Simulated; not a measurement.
# Current across vacuum gaps: V(100) / 4.0 Å vacuum / V(100) and others

Wanted: the decay constant and apparent barrier from a series of gaps about V(100) / 4.0 Å vacuum / V(100).

Main program and level: unnamed code; plane-wave DFT, PBE, PAW files; density and current solved under bias between two reservoirs (Landauer), atoms on ideal sites; PAW set soft_1.

## 1. The starting structure

The cell holds 32 atoms: 32 V. Its edges and angles: a = 3.026 Å, b = 3.026 Å, c = 63.390 Å, α = 90.0°, β = 90.0°, γ = 90.0°. It derives from V. Regions: left lead, 16 atoms (16 V); right lead, 16 atoms (16 V). Vacuum lies along c.

## 2. Gap of 4.0 Å

The density is solved on a 6×6 mesh with one point along the slab's normal, since vacuum closes the cell; the transmission takes a finer 18×18 mesh, because tunnelling weighs small parts of the zone. The current is taken at 300 K, and the energy step of 0.036 eV resolves that Fermi function; the density is filled with the wider smearing of 0.1 eV, which the coarser mesh needs. The outer part of each lead acts as a reservoir.

Contents of input.yaml:

```yaml
crystal:
  lattice:
    - [3.026, 0.0, 0.0]
    - [0.0, 3.026, 0.0]
    - [0.0, 0.0, 63.39]
  atoms:
    - { symbol: V, position: [0.0, 0.0, 0.1104275122] }
    - { symbol: V, position: [0.5, 0.5, 0.1342956302] }
    - { symbol: V, position: [0.0, 0.0, 0.1581637482] }
    - { symbol: V, position: [0.5, 0.5, 0.1820318662] }
    - { symbol: V, position: [0.0, 0.0, 0.2058999842] }
    - { symbol: V, position: [0.5, 0.5, 0.2297681022] }
    - { symbol: V, position: [0.0, 0.0, 0.2536362202] }
    - { symbol: V, position: [0.5, 0.5, 0.2775043382] }
    - { symbol: V, position: [0.0, 0.0, 0.3013724562] }
    - { symbol: V, position: [0.5, 0.5, 0.3252405742] }
    - { symbol: V, position: [0.0, 0.0, 0.3491086922] }
    - { symbol: V, position: [0.5, 0.5, 0.3729768102] }
    - { symbol: V, position: [0.0, 0.0, 0.3968449282] }
    - { symbol: V, position: [0.5, 0.5, 0.4207130462] }
    - { symbol: V, position: [0.0, 0.0, 0.4445811642] }
    - { symbol: V, position: [0.5, 0.5, 0.4684492822] }
    - { symbol: V, position: [0.5, 0.5, 0.5315507178] }
    - { symbol: V, position: [0.0, 0.0, 0.5554188358] }
    - { symbol: V, position: [0.5, 0.5, 0.5792869538] }
    - { symbol: V, position: [0.0, 0.0, 0.6031550718] }
    - { symbol: V, position: [0.5, 0.5, 0.6270231898] }
    - { symbol: V, position: [0.0, 0.0, 0.6508913078] }
    - { symbol: V, position: [0.5, 0.5, 0.6747594258] }
    - { symbol: V, position: [0.0, 0.0, 0.6986275438] }
    - { symbol: V, position: [0.5, 0.5, 0.7224956618] }
    - { symbol: V, position: [0.0, 0.0, 0.7463637798] }
    - { symbol: V, position: [0.5, 0.5, 0.7702318978] }
    - { symbol: V, position: [0.0, 0.0, 0.7941000158] }
    - { symbol: V, position: [0.5, 0.5, 0.8179681338] }
    - { symbol: V, position: [0.0, 0.0, 0.8418362518] }
    - { symbol: V, position: [0.5, 0.5, 0.8657043698] }
    - { symbol: V, position: [0.0, 0.0, 0.8895724878] }
kpoints:
  mp_grid: { grid: [6, 6, 1] }
hamiltonian:
  xc: pbe
  pseudopotentials: { kind: paw, paw: { folder: soft_1 } }
scf:
  occupations: { method: fermi_dirac, width: 0.1 }
  max_iter: 80
output:
  current_voltage:
    leads: [[7, 9], [23, 25]]
    bias: [0.4, 0.8]
    kmesh: [18, 18]
    de: 0.036
    electrode_ends: [15, 16]
  write_potential: true
  write_density: true
  volumetric_format: npy
  elf: true
```

Run with:

```
$ dft run input.yaml --threads 4 --pin off --max-ram 15360MiB --backend cpu --events-out ev --progress --plain --runs-dir out
```

Numbers of over 12 decimals in the logs are rounded to 6 here.

Output:

```text
Engine: dft, aarch64-unknown-linux-gnu
Pseudopotentials: kind: paw
Pseudopotential: V, paw, valence charge 13, recommended cutoff 420 eV (normal), soft_1/V.paw
Functional definition: PBE
  parameter kappa = 0.804
  parameter beta = 0.066725
  exchange = pbe_x(kappa = kappa, mu = beta*pi^2/3)
  correlation = pbe_c(beta = beta)
Crystal: 32 atoms, lattice volume = 580.442 Å³
Basis set: ecut = 420 eV, 11179 PW (Γ)
Bands: 250, of which v1, the nominal top of the filled ones, is band 208 counted from 1 (207 counted from 0)
Symmetry: 16 space group operations
Space group: P4/mmm (ITA 123), of the structure as read, at distance tolerance 8.3e-5 Å
k-points: 10 of 36
Non-local potential: V, projectors of the file, l = 0: 3, l = 1: 2, l = 2: 3, l = 3: 1
PAW form: soft (Blöchl's): semilocal exchange-correlation on the pseudo side does not see the compensation charge
PAW one-centre angular grid: V, 590 points (default); XC on 64 Gauss nodes
Initial density: superposition of atomic densities (neutral atoms: chi_scale 0, normalization atom)
Initial wavefunctions: pseudopotential atomic-orbital guess
Functional: x = pbe(κ = 0.804, μ = 0.219515), c = pbe(β = 0.066725)
SCF iter   1: F=—  HF=-93218.399746 eV  |F-HF|=—  |Δ(HF+E_count)|=         —  Δρ=1.11e-1  dr2=1.54e3  ethr=3.10e-3  ⟨swp⟩=8.5  Hψ=10246  notcnv=0
preconditioner: auto → LDOS  [metal: Δε(μ)=0.004 eV  Ē_g=3.411 eV  σ=0.100 eV  W_gap=0.01  n_scr=176 (ndim 8)  ℏωp=19.5 eV  f_vac=0.182  D(μ)=34.44/eV (n_scr^D=386)  β→1.0]
SCF iter   2: F=—  HF=-93254.966508 eV  |F-HF|=—  |Δ(HF+E_count)|=    3.66e1  Δρ=2.69e-1  dr2=7.29e3  ethr=3.10e-3  ⟨swp⟩=17.4  Hψ=26610  notcnv=0  defer=3  recentre
SCF iter   3: F=—  HF=-93198.707321 eV  |F-HF|=—  |Δ(HF+E_count)|=    5.63e1  Δρ=7.66e-2  dr2=4.69e2  ethr=3.10e-3  ⟨swp⟩=14.8  Hψ=15048  notcnv=0  defer=24
SCF iter   4: F=—  HF=-93194.652356 eV  |F-HF|=—  |Δ(HF+E_count)|=    4.05e0  Δρ=2.89e-2  dr2=1.12e2  ethr=3.10e-3  ⟨swp⟩=10.4  Hψ=8565  notcnv=0  defer=24
SCF iter   5: F=—  HF=-93193.446836 eV  |F-HF|=—  |Δ(HF+E_count)|=    1.21e0  Δρ=1.22e-2  dr2=2.72e1  ethr=3.10e-3  ⟨swp⟩=5.0  Hψ=4757  notcnv=0  defer=4
SCF iter   6: F=—  HF=-93192.237089 eV  |F-HF|=—  |Δ(HF+E_count)|=    1.21e0  Δρ=8.66e-3  dr2=6.77e0  ethr=3.10e-3  ⟨swp⟩=3.5  Hψ=4148  notcnv=1
SCF iter   7: F=—  HF=-93192.163119 eV  |F-HF|=—  |Δ(HF+E_count)|=   7.40e-2  Δρ=8.82e-3  dr2=3.37e0  ethr=1.63e-3  ⟨swp⟩=8.6  Hψ=6807  notcnv=0  defer=5
SCF iter   8: F=—  HF=-93192.140493 eV  |F-HF|=—  |Δ(HF+E_count)|=   2.26e-2  Δρ=3.97e-3  dr2=7.32e-1  ethr=8.10e-4  ⟨swp⟩=4.3  Hψ=3992  notcnv=0  defer=3
SCF iter   9: F=—  HF=-93192.126803 eV  |F-HF|=—  |Δ(HF+E_count)|=   1.37e-2  Δρ=7.61e-4  dr2=4.42e-2  ethr=1.76e-4  ⟨swp⟩=2.0  Hψ=3204  notcnv=0
SCF iter  10: F=—  HF=-93192.125363 eV  |F-HF|=—  |Δ(HF+E_count)|=   1.44e-3  Δρ=2.95e-4  dr2=7.25e-3  ethr=1.06e-5  ⟨swp⟩=2.0  Hψ=3095  notcnv=0
SCF iter  11: F=—  HF=-93192.125174 eV  |F-HF|=—  |Δ(HF+E_count)|=   1.89e-4  Δρ=1.50e-4  dr2=2.70e-3  ethr=1.74e-6  ⟨swp⟩=2.4  Hψ=3325  notcnv=0
SCF iter  12: F=—  HF=-93192.125193 eV  |F-HF|=—  |Δ(HF+E_count)|=   1.87e-5  Δρ=4.98e-5  dr2=2.08e-4  ethr=6.49e-7  ⟨swp⟩=1.8  Hψ=3214  notcnv=0
SCF iter  13: F=—  HF=-93192.125211 eV  |F-HF|=—  |Δ(HF+E_count)|=   1.81e-5  Δρ=1.78e-5  dr2=9.62e-6  ethr=5.00e-8  ⟨swp⟩=2.2  Hψ=3310  notcnv=0
SCF iter  14: F=—  HF=-93192.125929 eV  |F-HF|=—  |Δ(HF+E_count)|=   7.18e-4  Δρ=4.88e-6  dr2=2.00e-6  ethr=2.31e-9  ⟨swp⟩=3.0  Hψ=4215  notcnv=0
SCF iter  15: F=—  HF=-93192.125930 eV  |F-HF|=—  |Δ(HF+E_count)|=   8.22e-8  Δρ=2.19e-6  dr2=1.30e-7  ethr=4.82e-10  ⟨swp⟩=2.4  Hψ=2989  notcnv=0
SCF iter  16: F=-93192.125930 eV  HF=-93192.125930 eV  |F-HF|=3.52e-9  |Δ(HF+E_count)|=   1.57e-8  Δρ=5.30e-7  dr2=7.88e-9  ethr=2.40e-11  ⟨swp⟩=34.2  Hψ=11782  notcnv=0
SCF 1 converged in 16 iterations: F = -93192.125930 eV  dr2 = 7.88e-9
  greatest PAW one-centre occupation: 1.000 electrons in one spin orbital (limit 2), on the V atom at site 17 (counted from 0), in its partial waves of l = 0
bias +0 V, iteration  1: dr2 2.40e-1 eV, mean Fermi level 11.4903 eV
bias +0 V, iteration  2: dr2 2.37e-3 eV, mean Fermi level 11.4915 eV
bias +0 V, iteration  3: dr2 5.94e-4 eV, mean Fermi level 11.4901 eV
bias +0 V, iteration  4: dr2 6.69e-5 eV, mean Fermi level 11.4909 eV
bias +0 V, iteration  5: dr2 2.78e-5 eV, mean Fermi level 11.4910 eV
bias +0 V, iteration  6: dr2 5.86e-6 eV, mean Fermi level 11.4911 eV
bias +0 V, iteration  7: dr2 1.44e-7 eV, mean Fermi level 11.4911 eV
bias +0 V, iteration  8: dr2 4.56e-8 eV, mean Fermi level 11.4912 eV
bias +0.4 V, iteration  1: dr2 1.84e3 eV, mean Fermi level 11.5069 eV
bias +0.4 V, iteration  2: dr2 2.00e2 eV, mean Fermi level 11.4954 eV
bias +0.4 V, iteration  3: dr2 2.03e1 eV, mean Fermi level 11.4877 eV
bias +0.4 V, iteration  4: dr2 5.28e-2 eV, mean Fermi level 11.4912 eV
bias +0.4 V, iteration  5: dr2 1.97e-3 eV, mean Fermi level 11.4909 eV
bias +0.4 V, iteration  6: dr2 3.96e-4 eV, mean Fermi level 11.4907 eV
bias +0.4 V, iteration  7: dr2 7.77e-5 eV, mean Fermi level 11.4906 eV
bias +0.4 V, iteration  8: dr2 4.33e-6 eV, mean Fermi level 11.4906 eV
bias +0.4 V, iteration  9: dr2 5.56e-7 eV, mean Fermi level 11.4905 eV
bias +0.4 V, iteration 10: dr2 1.22e-7 eV, mean Fermi level 11.4905 eV
bias +0.4 V, iteration 11: dr2 7.47e-8 eV, mean Fermi level 11.4905 eV
bias +0.8 V, iteration  1: dr2 3.40e0 eV, mean Fermi level 11.4849 eV
bias +0.8 V, iteration  2: dr2 8.35e-1 eV, mean Fermi level 11.4847 eV
bias +0.8 V, iteration  3: dr2 1.37e-1 eV, mean Fermi level 11.4837 eV
bias +0.8 V, iteration  4: dr2 1.15e-2 eV, mean Fermi level 11.4850 eV
bias +0.8 V, iteration  5: dr2 3.90e-4 eV, mean Fermi level 11.4846 eV
bias +0.8 V, iteration  6: dr2 6.42e-4 eV, mean Fermi level 11.4843 eV
bias +0.8 V, iteration  7: dr2 1.82e-5 eV, mean Fermi level 11.4845 eV
bias +0.8 V, iteration  8: dr2 3.01e-6 eV, mean Fermi level 11.4845 eV
bias +0.8 V, iteration  9: dr2 8.36e-7 eV, mean Fermi level 11.4845 eV
bias +0.8 V, iteration 10: dr2 5.90e-7 eV, mean Fermi level 11.4844 eV
bias +0.8 V, iteration 11: dr2 4.36e-8 eV, mean Fermi level 11.4844 eV
transmission: 156 of 1540 steps passed
transmission: 308 of 1540 steps passed
[...]
transmission: 1540 of 1540 steps passed
WARN: The output density's exchange-correlation potential varies sharply where the density is thin. Do not read a vacuum level from v_tot or v_xc, or from such a field of the output density. On a cell that repeats whose density bears no net charge and no dipole along the vacuum's axis use v_es (v_loc + v_h of the components); under efield.dipole_correction with no amplitude use v_es + v_field, which holds any externa [...]
SCF converged after 16 iterations
Free energy (F): -93192.125930 eV
Harris-Foulkes:  -93192.125930 eV  (|F-HF|=3.52e-9)
Internal energy: -93190.292663 eV  (E = F + TS)
E sigma→0 (E₀):  -93191.209296 eV
Entropy (-TS):   -1.833266 eV (-57.290 meV/atom)
Fermi energy:    11.486938 eV
--- Per-component energies (eV) ---
  E_band       = -6755.489130
  E_kinetic    = 9422.792955
  E_local      = -622847.421588  (includes V_loc(G=0)·N_el)
  E_nonlocal   = 2602.536115
  E_hartree    = 307736.938238
  E_xc         = -3666.747050
  E_vxc        = -4637.285639  (∫ρ·V_xc dr)
  E_paw        = -36002.717064  (= ΣΔE_a)
  E_vpaw       = -6770.079229  (= ΣTr[D̂ρ^β])
  E_aug_tail   = 0.031866  (compensation charges beyond the density's cutoff)
  E_ewald      = 249564.293864
  E_smearing   = -1.833266  (= −TS)
  E_closure    = -0.000000  (closes the sum)
  Σ components = -93192.125930   (vs F -93192.125930, Δ=0.00e0)
--- Band table (eV; the first three rows and the last of 10) ---
  k-point 0: bands = [... 204 lower, 11.8890, 11.9018, 11.9018, 11.9037, 11.9037, 11.9276, 11.9277, 12.0014, ... 38 higher]
  k-point 1: bands = [... 204 lower, 11.6620, 11.7323, 11.7572, 11.7823, 11.7997, 11.8016, 11.8298, 11.8337, ... 38 higher]
  k-point 2: bands = [... 204 lower, 11.5725, 11.5925, 11.6784, 11.6973, 11.7060, 11.7071, 11.7092, 11.7112, ... 38 higher]
  k-point 9: bands = [... 204 lower, 11.3729, 11.3729, 11.3883, 11.3883, 11.7987, 11.7987, 11.8170, 11.8170, ... 38 higher]
--- Current–voltage curve ---
  leads      : [7, 9] from 7.00 to 29.69 and [23, 25] from 33.70 to 56.39 Å, reservoirs outside 21.44 and 41.95
  electrodes : end at 29.69 and 33.70 Å
  density    : 491 bands, filled at a thermal energy of 1.000e-1 eV; current at 300 K
  bias (V)   current (A)   every other point   every other energy   edges, levels   drop (V)   electrons moved   misfit (meV)   iterations
        +0      0.0000e0            0.0000e0             0.0000e0        0.0000e0     +0.000            0.00e0           36.1   8
      +0.4     8.8317e-6           8.8005e-6            8.8289e-6       1.3699e-7     +0.370           2.31e-3           40.9   11
      +0.8     1.0918e-5           1.0745e-5            1.0844e-5       4.5130e-7     +0.754           9.09e-4           39.6   11
  At 0 V the conductance is 2.9215e-5 S, 3.1905e14 S/m².
```

Elapsed: 27 min, on 4 threads of Arm Neoverse V1, shared host; peak memory 8.3 GiB.

This run has no spin polarisation, although V can carry a moment.

This step gave:

```yaml
free_energy: -93192.1259 eV
energy_at_zero_smearing: -93191.2093 eV
fermi_energy: 11.49 eV
conductance_at_0_v: 3.19e14 S/m²
conductance_at_0_v_per_cell: 0.3771 G₀
current_at_0p4_v: 8.83e-6 A
voltage_drop_at_0p4_v: 0.3700 V
current_at_0p8_v: 1.09e-5 A
voltage_drop_at_0p8_v: 0.7544 V
cell_area: 9.157 Å²
i_v_at_the_lowest_positive_bias_per_cell: 0.2850 G₀
```

Cell area 9.157 Å². Table of current through one cell, I by bias:

| bias (V) | current through one cell, I (μA) |
| --- | --- |
| 0.000 | 0 |
| 0.400 | 8.83 |
| 0.800 | 10.9 |

Curves for up to five of the biases; the window between the two Fermi levels is ±V/2. The transmission per spin, zone mean by energy, zero at the mean Fermi level; read off at these points:

| energy (eV) | 0 V | 0.4 V | 0.8 V |
| --- | --- | --- | --- |
| -0.684 | - | - | 0.121 |
| -0.648 | - | - | 0.142 |
| -0.576 | - | - | 0.158 |
| -0.540 | - | - | 0.162 |
| -0.504 | - | - | 0.180 |
| -0.432 | - | 0.175 | 0.168 |
| -0.396 | - | 0.166 | 0.172 |
| -0.360 | - | 0.144 | 0.163 |
| -0.324 | - | 0.156 | 0.181 |
| -0.252 | 0.285 | 0.174 | 0.160 |
| -0.216 | 0.267 | 0.169 | 0.150 |
| -0.180 | 0.304 | 0.166 | 0.114 |
| -0.108 | 0.333 | 0.225 | 0.107 |
| -0.072 | 0.362 | 0.274 | 0.129 |
| -0.036 | 0.366 | 0.283 | 0.115 |
| 0.000 | 0.377 | 0.314 | 0.116 |
| 0.036 | 0.383 | 0.315 | 0.131 |
| 0.072 | 0.405 | 0.361 | 0.236 |
| 0.108 | 0.423 | 0.359 | 0.238 |
| 0.180 | 0.390 | 0.316 | 0.247 |
| 0.216 | 0.358 | 0.284 | 0.210 |
| 0.252 | 0.372 | 0.236 | 0.233 |
| 0.324 | - | 0.173 | 0.203 |
| 0.360 | - | 0.170 | 0.193 |
| 0.396 | - | 0.207 | 0.185 |
| 0.432 | - | 0.198 | 0.176 |
| 0.504 | - | - | 0.143 |
| 0.540 | - | - | 0.151 |
| 0.576 | - | - | 0.187 |
| 0.648 | - | - | 0.180 |
| 0.684 | - | - | 0.167 |

Open channels of the leads at 0 V, zone mean against energy, zero at the Fermi level:

| energy (eV) | channels left | channels right |
| --- | --- | --- |
| -0.288 | 2.77 | 2.77 |
| -0.252 | 2.98 | 2.98 |
| -0.216 | 2.92 | 2.92 |
| -0.180 | 2.82 | 2.82 |
| -0.144 | 2.80 | 2.80 |
| -0.108 | 2.77 | 2.77 |
| -0.072 | 2.61 | 2.61 |
| -0.036 | 2.53 | 2.53 |
| 0.000 | 2.44 | 2.44 |
| 0.036 | 2.42 | 2.42 |
| 0.072 | 2.33 | 2.33 |
| 0.108 | 2.22 | 2.22 |
| 0.144 | 2.10 | 2.10 |
| 0.180 | 2.07 | 2.07 |
| 0.216 | 2.01 | 2.01 |
| 0.252 | 1.84 | 1.84 |
| 0.288 | 1.71 | 1.71 |

The Hartree potential energy less that at 0 V, planar mean by z:

| z (Å) | 0.4 V (eV) | 0.8 V (eV) |
| --- | --- | --- |
| 2.5 | 0.105 | 0.206 |
| 5.0 | 0.196 | 0.387 |
| 7.5 | 0.199 | 0.393 |
| 10.0 | 0.199 | 0.393 |
| 12.5 | 0.199 | 0.392 |
| 15.0 | 0.195 | 0.388 |
| 17.5 | 0.189 | 0.375 |
| 20.0 | 0.187 | 0.371 |
| 22.5 | 0.183 | 0.368 |
| 25.0 | 0.183 | 0.361 |
| 27.5 | 0.157 | 0.325 |
| 30.0 | 0.127 | 0.305 |
| 32.5 | -0.0202 | 0.0767 |
| 35.0 | -0.145 | -0.288 |
| 37.5 | -0.184 | -0.379 |
| 40.0 | -0.182 | -0.388 |
| 42.5 | -0.191 | -0.396 |
| 45.0 | -0.193 | -0.398 |
| 47.5 | -0.197 | -0.402 |
| 50.0 | -0.200 | -0.405 |
| 52.5 | -0.200 | -0.406 |
| 55.0 | -0.201 | -0.407 |
| 57.5 | -0.206 | -0.418 |
| 60.0 | -0.142 | -0.289 |
| 62.5 | -0.0376 | -0.0788 |

ELF in the ca plane at fractional y = 0.000, with atoms of V within 0.2 Å of it. It is the smooth field of the valence electrons, not physical close to the nuclei.

Ten even steps from '0' (0.00) to '9' (0.72), each cell a mean:
```
25426997335259994253389962553799830000000000
36633664257435652475246533663366411110000000
66653223567642124676521235666422112211000000
76676556766675567666765567667864333321000000
66665335666654346666643356667642222221000000
47642332367522323576323224674333211111000000
26525886246248873364279842563589720110000000
24427998335259994253399962443799940000000000
```
Columns run along c (16.0 Å, from fractional 0.72 to 0.97 of the cell), rows up along a (3.0 Å). Atoms in or near the plane, at fractional coordinates: V at (0.75, 0.00), V at (0.79, 0.00), V at (0.84, 0.00), V at (0.89, 0.00).

Valence density in the ca plane at fractional y = 0.000, with atoms of V within 0.2 Å of it. It is the smooth field of the valence electrons, not physical close to the nuclei.

Ten steps, logarithmic in the rise over the least value, from '0' (0 e/Å³) to '9' (15 e/Å³), each cell a mean:
```
22236997322258984222479862223699731000000000
22223564222235653222246532222466410000000000
22222222222222222222222222222222110000000000
22222222222222222222222222222221100000000000
22222222222222222222222222222221100000000000
22222343222223432222234322222234210000000000
22225786322247873222368752222578620000000000
22237997422269985222489962223799731000000000
```
Columns run along c (16.0 Å, from fractional 0.72 to 0.97 of the cell), rows up along a (3.0 Å). Atoms in or near the plane, at fractional coordinates: V at (0.75, 0.00), V at (0.79, 0.00), V at (0.84, 0.00), V at (0.89, 0.00).

Electrostatic potential energy in the ca plane at fractional y = 0.000, with atoms of V within 0.2 Å of it. With pseudopotentials it is smooth inside the atoms' cores, unlike the true potential.

Ten even steps from '0' (-29 eV) to '9' (15 eV), each cell a mean:
```
79961000589820003898400017996100058999999999
89985114799862127999731258998411378999999999
99998778999988789999987789999877889999999999
99999999999999999999999999999999999999999999
99999889999999899999998899999988899999999999
99987446899985458999864579998744689999999999
89972001699840005898610037997200168999999999
69960000489710002898300016995000048999999999
```
Columns run along c (16.0 Å, from fractional 0.72 to 0.97 of the cell; values clipped at the 3rd and 97th percentile), rows up along a (3.0 Å). Atoms in or near the plane, at fractional coordinates: V at (0.75, 0.00), V at (0.79, 0.00), V at (0.84, 0.00), V at (0.89, 0.00).

I/V at 0.4 V is 0.2850 G0 per cell. The conductance at 0 V is 1.3 times that: the 0 V transmission averaged over ±0.2 eV is 0.37; the step from there to 0.28 is the change of the transmission under bias.

By hand: at 0.8 V the transmission averages 0.178 per spin between −V/2 and V/2, so I ≈ G0 T V = 7.748×10⁻⁵ S × 0.178 × 0.8 V = 1.1e-5 A, against 1.1e-5 A from the program's sum.

(Continued in part 2 of 2.)

[Logs are printed without paths, hosts, clocks, repeated set-up lines and the standing remarks that a program may print on its own settings, such as how far it seeks lower states.]

[Hosts, paths, dates, database ids (printed as entryN), source tags and the programs' standing remarks are cut or masked in the printed files.]
